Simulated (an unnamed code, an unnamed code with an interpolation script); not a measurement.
# Ca3P2O8 (Tuite): quasiparticle bands by Wannier interpolation

G0W0 gives levels on a mesh alone; what do the bands of Ca3P2O8 (Tuite) look like between the points?

Main program and level: unnamed code; LDA, Wannier functions and G0W0, plane waves, PAW.

**1. The structure**

Symmetry: R-3m, No. 166, trigonal system. The conventional cell has a = 5.249 Å, b = 5.249 Å, c = 18.674 Å, α = 90.00°, β = 90.00°, γ = 120.00°. Nearest to Ca lie 6 O at 2.44 Å. Nearest to Ca lie 10 O at 2.24 to 2.69 Å. P has 4 O at 1.53 Å nearest. Nearest to O lie 1 P at 1.53 Å and 1 Ca at 2.24 Å. Nearest to O lie 1 P at 1.53 Å and 4 Ca at 2.44 to 2.69 Å. Farther neighbours and most contacts between anions are not listed.

The cell and positions come from the Crystallography Open Database and are kept as given unless a step says otherwise.

**2. LDA bands**

Levels along a band path, at the cheap level, show where the edges lie and whether the meshes to come will hold them.

This step: DFT, LDA, plane waves, PAW; PAW set soft_1.

The input, input.yaml:

```yaml
crystal:
  lattice:
    - [2.62435, 1.5151691789, 6.2245]
    - [-2.62435, 1.5151691789, 6.2245]
    - [0.0, -3.0303383579, 6.2245]
  atoms:
    - { symbol: Ca, position: [0.0, 0.0, 0.0] }
    - { symbol: Ca, position: [0.2036, 0.2036, 0.2036] }
    - { symbol: Ca, position: [0.7964, 0.7964, 0.7964] }
    - { symbol: P, position: [0.4052, 0.4052, 0.4052] }
    - { symbol: P, position: [0.5948, 0.5948, 0.5948] }
    - { symbol: O, position: [0.3235, 0.3235, 0.3235] }
    - { symbol: O, position: [0.6765, 0.6765, 0.6765] }
    - { symbol: O, position: [0.2736, 0.7509, 0.2736] }
    - { symbol: O, position: [0.2736, 0.2736, 0.7509] }
    - { symbol: O, position: [0.7509, 0.2736, 0.2736] }
    - { symbol: O, position: [0.7264, 0.2491, 0.7264] }
    - { symbol: O, position: [0.2491, 0.7264, 0.7264] }
    - { symbol: O, position: [0.7264, 0.7264, 0.2491] }
kpoints:
  mp_grid: { grid: [4, 4, 4] }
  band_path:
    path:
      - [[0.0, 0.0, 0.0], [0.5, 0.5, 0.5], [0.79383106, 0.20616894, 0.5]]
      - [[0.5, -0.20616894, 0.20616894], [0.5, 0.0, 0.0], [0.0, 0.0, 0.0], [0.35308447, -0.35308447, 0.0]]
      - [[0.64691553, 0.0, 0.35308447], [0.5, 0.0, 0.5], [0.0, 0.0, 0.0]]
    npoints: 10
hamiltonian:
  xc: lda
  pseudopotentials: { kind: paw, paw: { folder: soft_1 }, xc_functional: pbe }
scf:
  occupations: { method: fermi_dirac, width: 0.02 }
  n_extra_bands: 78
output:
  eigenvalues: true
  forces: true
  stress: true
  fatbands: true
  write_density: true
  write_potential: true
  elf: true
  volumetric_format: npy
```

Command:

```bash
dft run input.yaml --threads 2 --pin off --max-ram 92160MiB --backend cuda --events-out ev --progress --plain --runs-dir out --devices 1 --max-vram 13GiB
```

Numbers of over 12 decimals in the logs are rounded to 6 here.

Log:

```text
scf.n_extra_bands = 78 over 44 filled bands (N_el = 88.0): the run solves 122 bands
GPUs: using 1 of 1 available (devices: 1).
Engine: dft, x86_64-unknown-linux-gnu
Pseudopotentials: kind: paw
Pseudopotential: Ca, paw, valence charge 10, recommended cutoff 420 eV (normal), soft_1/Ca.paw
Pseudopotential: P, paw, valence charge 5, recommended cutoff 420 eV (normal), soft_1/P.paw
Pseudopotential: O, paw, valence charge 6, recommended cutoff 420 eV (normal), soft_1/O.paw
Functional definition: SPW92
  exchange = slater_x
  correlation = pw_c
device memory: the entry about to start is reckoned to put 4.4 GiB on a device that reports 32.3 GiB free (of which the cap on the GPU budget leaves the run 13.0 GiB)
GPU FFT provider: cuFFT
GPU libraries: cuBLAS 13.8.2, cuFFT 12.4.0, cuSOLVER 12.3.4
Crystal: 13 atoms, lattice volume = 148.504 Å³
Basis set: ecut = 420 eV, 2901 PW (Γ)
Bands: 122, of which v1, the nominal top of the filled ones, is band 44 counted from 1 (43 counted from 0)
Symmetry: 12 space group operations
Space group: R-3m (ITA 166), of the structure as read, at distance tolerance 5.3e-5 Å
k-points: 13 of 64
Non-local potential: Ca, projectors of the file, l = 0: 3, l = 1: 2, l = 2: 2
Non-local potential: P, projectors of the file, l = 0: 2, l = 1: 2, l = 2: 1
Non-local potential: O, projectors of the file, l = 0: 2, l = 1: 2, l = 2: 1
PAW form: soft (Blöchl's): semilocal exchange-correlation on the pseudo side does not see the compensation charge
PAW frozen core: Ca, regenerated for the run's functional, and the local potential with it (the file was generated under x = pbe(κ = 0.804, μ = 0.219515), c = pbe(β = 0.066725))
PAW frozen core: P, regenerated for the run's functional, and the local potential with it (the file was generated under x = pbe(κ = 0.804, μ = 0.219515), c = pbe(β = 0.066725))
PAW frozen core: O, regenerated for the run's functional, and the local potential with it (the file was generated under x = pbe(κ = 0.804, μ = 0.219515), c = pbe(β = 0.066725))
PAW one-centre angular grid: Ca, 110 points (default); XC on 64 Gauss nodes
PAW one-centre angular grid: P, 110 points (default); XC on 64 Gauss nodes
PAW one-centre angular grid: O, 110 points (default); XC on 64 Gauss nodes
Initial density: superposition of atomic densities (chi_scale 0.1, normalization cell, long waves kept (reshape's long-wave potential 0.09 eV rms))
Initial wavefunctions: pseudopotential atomic-orbital guess
GPU buffer pool allocated for 110592 grid points (all kernels)
GPU transforms: local potential and band sums: pruned to the plane-wave sphere, on 48×48×48
Functional: x = slater, c = lda
SCF iter   1: F=—  HF=-11236.879748 eV  |F-HF|=—  |Δ(HF+E_count)|=         —  Δρ=8.15e-2  dr2=1.80e1  ethr=3.10e-3  ⟨swp⟩=6.6  Hψ=9136  notcnv=0  defer=553
preconditioner: auto → Resta (q_TF=auto, 2.500 Å⁻¹)  ε∞=2.0  [insulator: Δε(μ)=2.856 eV  Ē_g=27.418 eV  σ=0.020 eV  W_gap=1.00  n_scr=34 (ndim 8)  ℏωp=27.6 eV  f_vac=0.000  D(μ)=0.00/eV (n_scr^D=0)  ε∞_Penn≈2.0]
SCF iter   2: F=—  HF=-11231.335469 eV  |F-HF|=—  |Δ(HF+E_count)|=    5.54e0  Δρ=3.62e-2  dr2=2.50e0  ethr=3.10e-3  ⟨swp⟩=2.0  Hψ=2481  notcnv=0  defer=938
SCF iter   3: F=—  HF=-11230.604637 eV  |F-HF|=—  |Δ(HF+E_count)|=   7.31e-1  Δρ=9.46e-3  dr2=9.52e-2  ethr=2.84e-3  ⟨swp⟩=4.2  Hψ=1329  notcnv=0  defer=938
SCF iter   4: F=—  HF=-11230.588333 eV  |F-HF|=—  |Δ(HF+E_count)|=   1.63e-2  Δρ=1.69e-3  dr2=4.66e-3  ethr=1.08e-4  ⟨swp⟩=3.3  Hψ=1366  notcnv=0  defer=938
SCF iter   5: F=—  HF=-11230.587367 eV  |F-HF|=—  |Δ(HF+E_count)|=   9.66e-4  Δρ=3.51e-4  dr2=2.34e-4  ethr=5.30e-6  ⟨swp⟩=2.2  Hψ=1371  notcnv=0  defer=935
SCF iter   6: F=—  HF=-11230.587312 eV  |F-HF|=—  |Δ(HF+E_count)|=   5.47e-5  Δρ=9.44e-5  dr2=1.49e-5  ethr=2.66e-7  ⟨swp⟩=2.0  Hψ=1287  notcnv=0  defer=935
SCF iter   7: F=—  HF=-11230.587611 eV  |F-HF|=—  |Δ(HF+E_count)|=   2.99e-4  Δρ=2.09e-5  dr2=5.99e-7  ethr=1.69e-8  ⟨swp⟩=1.8  Hψ=1237  notcnv=0  defer=935
SCF iter   8: F=-11230.587611 eV  HF=-11230.587611 eV  |F-HF|=3.22e-8  |Δ(HF+E_count)|=   2.43e-7  Δρ=4.26e-6  dr2=4.44e-8  ethr=1.14e-10  ⟨swp⟩=19.4  Hψ=15564  notcnv=0
SCF 1 converged in 8 iterations: F = -11230.587611 eV  dr2 = 4.44e-8
[...]
device memory: the entry about to start is reckoned to put 3.2 GiB on a device that reports 33.1 GiB free (of which the cap on the GPU budget leaves the run 13.0 GiB)
NSCF: frozen V_eff on 73 k-points
SCF converged after 8 iterations
Free energy (F): -11230.587611 eV
Harris-Foulkes:  -11230.587611 eV  (|F-HF|=3.22e-8)
Internal energy: -11230.587611 eV  (E = F + TS)
E sigma→0 (E₀):  -11230.587611 eV
Fermi energy:    9.548208 eV
--- Per-component energies (eV) ---
  E_band       = -392.830095
  E_kinetic    = 2279.665104
  E_local      = -4554.107052  (includes V_loc(G=0)·N_el)
  E_nonlocal   = 777.159828
  E_hartree    = 1518.018158
  E_xc         = -1097.367759
  E_vxc        = -1335.060675  (∫ρ·V_xc dr)
  E_paw        = -4744.752961  (= ΣΔE_a)
  E_vpaw       = -596.532756  (= ΣTr[D̂ρ^β])
  E_aug_tail   = 0.006356  (compensation charges beyond the density's cutoff)
  E_ewald      = -5411.068858
  E_core_change = 1.859573  (= ΣΔE_core)
  E_smearing   = -0.000000  (= −TS)
  E_closure    = 0.000000  (closes the sum)
  Σ components = -11230.587611   (vs F -11230.587611, Δ=0.00e0)
--- Forces (eV/Å), atoms counted from 1 ---
  atom   1  Ca     0.00000000     0.00000000     0.00000000
  atom   2  Ca    -0.00000000    -0.00000000     0.06743254
  atom   3  Ca     0.00000000     0.00000000    -0.06743254
  atom   4  P      0.00000000     0.00000000    -0.47611550
  atom   5  P      0.00000000    -0.00000000     0.47611550
  atom   6  O      0.00000000     0.00000000    -0.31080541
  atom   7  O      0.00000000    -0.00000000     0.31080541
  atom   8  O     -0.63191288     0.36483507     0.23707742
  atom   9  O      0.00000000    -0.72967014     0.23707742
  atom  10  O      0.63191288     0.36483507     0.23707742
  atom  11  O      0.63191288    -0.36483507    -0.23707742
  atom  12  O     -0.63191288    -0.36483507    -0.23707742
  atom  13  O      0.00000000     0.72967014    -0.23707742
  max |Σ_I F_I| component: 2.22e-16 eV/Å
--- Stress (GPa, compression-positive) ---
       -2.933837       0.000000       0.000000
        0.000000      -2.933837       0.000000
        0.000000       0.000000      -5.899105
  P = ⅓ Tr σ = -3.9223 GPa (-39.223 kbar)
--- Band table (eV; the first three rows and the last of 13) ---
  k-point 0: bands = [... 40 lower, 6.3710, 6.3710, 6.4638, 6.7575, 12.2475, 12.5713, 12.5713, 13.7623, ... 74 higher]
  k-point 1: bands = [... 40 lower, 6.2380, 6.3249, 6.4346, 6.6187, 12.6841, 12.9936, 13.0838, 13.6932, ... 74 higher]
  k-point 2: bands = [... 40 lower, 6.2487, 6.3055, 6.3086, 6.6102, 13.2126, 13.2599, 13.3273, 13.7090, ... 74 higher]
  k-point 12: bands = [... 40 lower, 6.4841, 6.7357, 6.8358, 6.8358, 12.2881, 12.2881, 13.1772, 13.3968, ... 74 higher]
```

Wall time 13 s (1 × NVIDIA H100 80GB HBM3 (shared by 6 runs) with 2 threads of AMD EPYC 7R13 (Zen 3), shared host); peak memory 1 GiB; 18 s of CPU time.

Numbers from this step:

| Property | Result |
| --- | --- |
| pressure | -3.922 GPa |
| filled bands | 44 |
| gap | 5.412 eV |
| valence top at | T |
| conduction bottom at | Γ |
| least direct gap | 5.452 eV |

The gap is indirect, with the least direct gap 0.04 eV higher.

Valence density in the ac plane of the conventional cell at fractional y = 0.000, with atoms of Ca and P and O within 0.2 Å of it. It is the smooth field of the valence electrons, not physical close to the nuclei.

Ten steps, logarithmic in the rise over the least value, from '_' (0.0 e/Å³) to '@' (6.5 e/Å³), each cell a mean:
```
%%##==..______________::**%%
::::::----::......------::::
__..--====--....::======::__
++--::::......__....::::--==
@@%%++....--++**==::..--##@@
%%##==..--**@@@@%%==::::++%%
++==::__..==****++::__..--++
@@%%==..______..______--**@@
##**==..____________..--++##
--==++==--::____..--==++++==
====++++==--..__::==++++++==
....::::::..______..::::....
::::::--::..____..::----::::
==++++++++--..__::==++++++==
========::..____..::--======
%%##==..______________--**%%
@@##==..____......____--**@@
==--..__::++####**--....::==
@@##==..--**@@@@%%==::--**%%
@@##==....::====--....--**%%
--::::::::....__..::::::::--
__..--====--....::==++==::__
==--::::::....__..::::::::--
@@%%++..______________--##@@
```
Columns run along a (5.2 Å), rows up along c (18.7 Å), edges of the conventional cell, whose origin can differ from the input's. Atoms in or near the plane, at fractional coordinates: Ca at (0.00, 0.00), Ca at (0.00, 0.20), Ca at (0.00, 0.80), P at (0.00, 0.41), P at (0.00, 0.59), O at (0.00, 0.32), O at (0.00, 0.68), O at (0.51, 0.77), O at (0.49, 0.23).

ELF in the ac plane of the conventional cell at fractional y = 0.000, with atoms of Ca and P and O within 0.2 Å of it. It is the smooth field of the valence electrons, not physical close to the nuclei.

Ten even steps from '_' (0.02) to '@' (0.82), each cell a mean:
```
@@%%==________________::##@@
....--****--..__::++**++....
__..**@@@@++..__--%%@@##--__
==--..----..____..::--::::==
@@@@**__::**%%%%##==__--@@@@
%%##--__**@@%%**@@%%::..**%%
++++::__::**####**==__..==++
**@@%%::______________**@@%%
%%%%==..______________--**%%
__--******--____::++****++..
::++##%%%%**..__--%%%%%%**--
__..::--::..______::--::..__
..::--====::____..--====::..
..++%%%%%%**..__--%%@@%%##::
::--++====::____..--==++==::
%%%%++..______________==##%%
##@@%%::____......____++@@%%
==--..__--##%%%%%%++..__::==
@@@@++__++@@%%##@@%%..::%%@@
@@@@++__..==****++::__::%%@@
::..::====::____..--++--..::
__..**@@@@**..__==%%@@%%--__
--::::====::____..--++--::::
@@@@**________________--%%@@
```
Columns run along a (5.2 Å), rows up along c (18.7 Å), edges of the conventional cell, whose origin can differ from the input's. Atoms in or near the plane, at fractional coordinates: Ca at (0.00, 0.00), Ca at (0.00, 0.20), Ca at (0.00, 0.80), P at (0.00, 0.41), P at (0.00, 0.59), O at (0.00, 0.32), O at (0.00, 0.68), O at (0.51, 0.77), O at (0.49, 0.23).

**3. Wannier functions (Ca:4s O:2p P:3s P:3p) on 8×8×8**

Localised functions give a small Hamiltonian that interpolates between mesh points at no cost.

This step: maximally localised Wannier functions, LDA, plane waves, PAW; PAW set soft_1.

input.yaml, the sections that differ from step 2:

```yaml
kpoints:
  mp_grid: { grid: [4, 4, 4] }
scf:
  occupations: { method: fixed }
  n_extra_bands: 78
output:
  wannier:
    kmesh: [8, 8, 8]
    projections:
      - { species: Ca, l: s, shell: 4 }
      - { species: O, l: p, shell: 2 }
      - { species: P, l: s, shell: 3 }
      - { species: P, l: p, shell: 3 }
    minimise: true
    write_hr: true
    seedname: w
    conv_tol: 1.0e-06
    max_iter: 20000
    stability_check: false
    disentanglement:
      window: [3.08, 25.87]
      frozen_window: [3.08, 12.75]
      conv_tol: 1.0e-08
# crystal, hamiltonian: as in step 2
```

Log:

```text
[...]
GPUs: using 1 of 1 available (devices: 1).
[...]
GPU FFT provider: cuFFT
GPU libraries: cuBLAS 13.8.2, cuFFT 12.4.0, cuSOLVER 12.3.4
Crystal: 13 atoms, lattice volume = 148.504 Å³
Basis set: ecut = 420 eV, 2901 PW (Γ)
Bands: 122, of which v1, the nominal top of the filled ones, is band 44 counted from 1 (43 counted from 0)
Symmetry: 12 space group operations
[...]
k-points: 13 of 64
[...]
GPU buffer pool allocated for 110592 grid points (all kernels)
[...]
SCF iter   1: F=—  HF=-11236.877859 eV  |F-HF|=—  |Δ(HF+E_count)|=         —  Δρ=8.16e-2  dr2=1.81e1  ethr=3.10e-3  ⟨swp⟩=5.9  Hψ=6092  notcnv=0  defer=971
[...]
SCF iter   9: F=-11230.587611 eV  HF=-11230.587611 eV  |F-HF|=1.40e-9  |Δ(HF+E_count)|=   4.04e-8  Δρ=4.16e-6  dr2=1.28e-8  ethr=1.14e-10  ⟨swp⟩=14.9  Hψ=14380  notcnv=0
SCF 1 converged in 9 iterations: F = -11230.587611 eV  dr2 = 1.28e-8
[...]
NSCF: frozen V_eff on 13 k-points
the band table was solved once the SCF had ended and its energy, with any forces and stress, was formed, with the checks that follow a solve (5796 applications of the Hamiltonian). They found nothing against the state; the energy, forces and stress were not computed again (output.eigenvalues in the input reference)
[...]
the Wannier pass solved 68 of the 512 points of its mesh, and has the states at the others by symmetry: states obtained by the crystal's operations at points that were solved too leave a residual of 3.79e-13 eV (read by the count's bands and the next), within 8.33e-6 eV
SCF converged after 9 iterations
Free energy (F): -11230.587611 eV
[...]
Internal energy: -11230.587611 eV  (E = F + TS)
E sigma→0 (E₀):  -11230.587611 eV
Fermi energy:    6.835649 eV
[...]
--- Band table (eV; the first three rows and the last of 13) ---
  k-point 0: bands = [... 40 lower, 6.3709, 6.3709, 6.4638, 6.7575, 12.2475, 12.5714, 12.5714, 13.7623, ... 74 higher]
  k-point 1: bands = [... 40 lower, 6.2379, 6.3248, 6.4346, 6.6186, 12.6842, 12.9937, 13.0838, 13.6932, ... 74 higher]
  k-point 2: bands = [... 40 lower, 6.2486, 6.3054, 6.3085, 6.6101, 13.2126, 13.2600, 13.3274, 13.7089, ... 74 higher]
  k-point 12: bands = [... 40 lower, 6.4841, 6.7357, 6.8356, 6.8356, 12.2881, 12.2881, 13.1772, 13.3968, ... 74 higher]
Wannier search: line search 1 of at most 20000: gauge-dependent spread (as the search counts it) 263.6878211 Å², largest recent change 3.1e1 Å² against conv_tol 1.0e-6 Å², 0 stops escaped
[...]
WARN: <dir> 3200 periodic images of 3170 elements of H(R) lie 4.88e-4 to 1.95e-3 Å beyond their element's nearest image, near the 9.77e-4 Å window within which an element is shared among its images; whether they share it moves the interpolated H(k) by 5.5e-3 eV (Frobenius norm, root mean square over the Brillouin zone); at the model's own mesh points H(k) does not change
```

The job ended after 1.7 min (1 × NVIDIA H100 80GB HBM3 (shared by 6 runs) with 2 threads; peak memory 2.3 GiB; 2 min of CPU time).

Numbers from this step:

- gauge-invariant spread: 57.63 Å²
- diagonal spread: 0.02283 Å²
- off-diagonal spread: 5.901 Å²
- total spread: 63.56 Å²
- least projectability: 7.44e-10
- localisation steps: 1367
- disentanglement steps: 1814
- r.m.s. interpolation error: 8.10e-4 eV
- r.m.s. error near the gap: 0.001063 eV

Near the gap the model misses directly solved bands by 1.1 meV r.m.s. and by 15 meV at most in the window tested. This tests the starting bands, not the corrections carried with them.

Wannier functions, by row:

| function | x (Å) | y (Å) | z (Å) | spread (Å²) | nearest atom | distance (Å) |
| --- | --- | --- | --- | --- | --- | --- |
| 1 | 0 | 0 | 0 | 1.371 | Ca1 | 0 |
| 2 | -0.001 | 0.002 | 3.801 | 1.407 | Ca2 | 0.002 |
| 3 | -0.004 | -0.003 | 14.87 | 1.407 | Ca3 | 0.005 |
| 4 | -0.001 | 0.002 | 4.793 | 3.076 | Ca2 | 0.991 |
| 5 | 0 | 0.024 | 6.194 | 1.555 | O6 | 0.155 |
| 6 | 0 | -0.025 | 6.194 | 1.555 | O6 | 0.155 |
| 7 | -0.002 | -0.002 | 13.88 | 3.076 | Ca3 | 0.991 |
| 8 | 0 | -0.024 | 12.48 | 1.555 | O7 | 0.155 |
| 9 | 0 | 0.025 | 12.48 | 1.555 | O7 | 0.155 |
| 10 | -1.103 | 0.642 | 7.966 | 1.666 | O8 | 0.205 |
| 11 | -2.626 | 1.517 | 8.748 | 2.882 | Ca2 | 1.278 |
| 12 | -1.088 | 0.623 | 8.035 | 1.633 | O8 | 0.198 |
| 13 | 0.001 | -1.276 | 7.965 | 1.666 | O9 | 0.205 |
| 14 | -0.001 | -1.253 | 8.035 | 1.633 | O9 | 0.198 |
| 15 | -0.015 | 3.065 | 8.678 | 1.504 | Ca3 | 0.049 |
| 16 | 1.103 | 0.641 | 7.966 | 1.666 | O10 | 0.205 |
| 17 | -0.012 | -3.066 | 9.996 | 1.504 | Ca2 | 0.048 |
| 18 | 1.087 | 0.623 | 8.035 | 1.633 | O10 | 0.198 |
| 19 | 1.103 | -0.642 | 10.71 | 1.666 | O11 | 0.205 |
| 20 | 2.647 | -1.545 | 8.678 | 1.504 | Ca3 | 0.048 |
| 21 | 1.088 | -0.623 | 10.64 | 1.633 | O11 | 0.198 |
| 22 | -1.103 | -0.642 | 10.71 | 1.666 | O12 | 0.205 |
| 23 | -2.626 | -1.516 | 9.925 | 2.882 | Ca3 | 1.278 |
| 24 | -1.088 | -0.623 | 10.64 | 1.633 | O12 | 0.198 |
| 25 | 0.001 | 1.276 | 10.71 | 1.666 | O13 | 0.205 |
| 26 | -0.001 | 1.253 | 10.64 | 1.633 | O13 | 0.198 |
| 27 | 2.641 | 1.546 | 9.996 | 1.505 | Ca2 | 0.047 |
| 28 | 0.003 | -0.002 | 8.215 | 1.999 | P4 | 0.648 |
| 29 | 0.003 | 0.002 | 10.46 | 1.999 | P5 | 0.648 |
| 30 | 0.497 | -0.288 | 7.363 | 1.904 | P4 | 0.609 |
| 31 | -0.5 | -0.286 | 7.369 | 1.904 | P4 | 0.609 |
| 32 | 0 | 0.576 | 7.37 | 1.904 | P4 | 0.609 |
| 33 | 0.497 | 0.288 | 11.31 | 1.904 | P5 | 0.609 |
| 34 | -0.5 | 0.286 | 11.3 | 1.904 | P5 | 0.609 |
| 35 | 0 | -0.576 | 11.3 | 1.904 | P5 | 0.609 |

Frozen up to 5.91 eV; above it the model need not follow the bands. The electronic bands at the labelled points (eV, zero at the valence-band top):

| point | band 41 | band 42 | band 43 | band 44 | band 45 | band 46 | band 47 | band 48 |
| --- | --- | --- | --- | --- | --- | --- | --- | --- |
| Γ | -0.46 | -0.46 | -0.37 | -0.08 | 5.41 | 5.74 | 5.74 | 6.93 |
| halfway | -0.36 | -0.20 | -0.20 | -0.09 | 5.60 | 5.60 | 5.74 | 7.08 |
| T | -0.35 | -0.10 | 0.00 | 0.00 | 5.45 | 5.45 | 6.69 | 6.72 |
| halfway | -0.47 | -0.38 | -0.18 | -0.07 | 5.65 | 5.81 | 7.18 | 7.29 |
| H2 | -0.58 | -0.44 | -0.37 | -0.30 | 6.20 | 6.75 | 7.16 | 7.81 |
| jump to H0 | -0.58 | -0.44 | -0.37 | -0.30 | 6.20 | 6.75 | 7.16 | 7.81 |
| halfway | -0.57 | -0.49 | -0.46 | -0.32 | 6.30 | 6.91 | 6.95 | 7.82 |
| L | -0.59 | -0.53 | -0.53 | -0.23 | 6.54 | 6.63 | 6.63 | 7.79 |
| halfway | -0.60 | -0.51 | -0.40 | -0.22 | 5.85 | 6.20 | 6.48 | 7.53 |
| Γ | -0.46 | -0.46 | -0.37 | -0.08 | 5.41 | 5.74 | 5.74 | 6.93 |
| halfway | -0.60 | -0.53 | -0.41 | -0.28 | 6.13 | 6.22 | 6.85 | 7.64 |
| S0 | -0.54 | -0.46 | -0.44 | -0.29 | 6.21 | 6.94 | 7.12 | 7.83 |
| jump to S2 | -0.54 | -0.46 | -0.44 | -0.29 | 6.21 | 6.94 | 7.12 | 7.83 |
| halfway | -0.59 | -0.47 | -0.31 | -0.22 | 6.23 | 6.67 | 6.88 | 7.76 |
| F | -0.62 | -0.48 | -0.22 | -0.19 | 6.29 | 6.52 | 6.73 | 7.71 |
| halfway | -0.62 | -0.37 | -0.36 | -0.19 | 5.84 | 6.11 | 6.57 | 7.51 |
| Γ | -0.46 | -0.46 | -0.37 | -0.08 | 5.41 | 5.74 | 5.74 | 6.93 |

The same for Kohn-Sham, solved directly:

| point | band 41 | band 42 | band 43 | band 44 | band 45 | band 46 | band 47 | band 48 |
| --- | --- | --- | --- | --- | --- | --- | --- | --- |
| Γ | -0.46 | -0.46 | -0.37 | -0.08 | 5.41 | 5.74 | 5.74 | 6.93 |
| T | -0.35 | -0.10 | 0.00 | 0.00 | 5.45 | 5.45 | 6.34 | 6.56 |
| H2 | -0.58 | -0.44 | -0.37 | -0.30 | 6.08 | 6.61 | 6.74 | 7.07 |
| H0 | -0.58 | -0.44 | -0.37 | -0.30 | 6.08 | 6.61 | 6.74 | 7.07 |
| L | -0.59 | -0.53 | -0.53 | -0.23 | 6.38 | 6.42 | 6.49 | 6.87 |
| Γ | -0.46 | -0.46 | -0.37 | -0.08 | 5.41 | 5.74 | 5.74 | 6.93 |
| S0 | -0.54 | -0.46 | -0.44 | -0.29 | 6.09 | 6.65 | 6.82 | 7.05 |
| S2 | -0.54 | -0.46 | -0.44 | -0.29 | 6.09 | 6.65 | 6.82 | 7.05 |
| F | -0.62 | -0.48 | -0.22 | -0.19 | 6.18 | 6.41 | 6.63 | 6.82 |
| Γ | -0.46 | -0.46 | -0.37 | -0.08 | 5.41 | 5.74 | 5.74 | 6.93 |

(Part 1 of 2 ends here.)

[Paths, hosts, dates, memory and timing lines, banners, echoed tables and standing remarks are left out of the program output.]

[Logs are printed without paths, hosts, clocks, repeated set-up lines and the standing remarks that a program may print on its own settings, such as how far it seeks lower states.]

[Runs of the session that timed out or met a known fault of the program may be left out.]

[Hosts, paths, dates, database ids (printed as entryN), source tags and the programs' standing remarks are cut or masked in the printed files.]
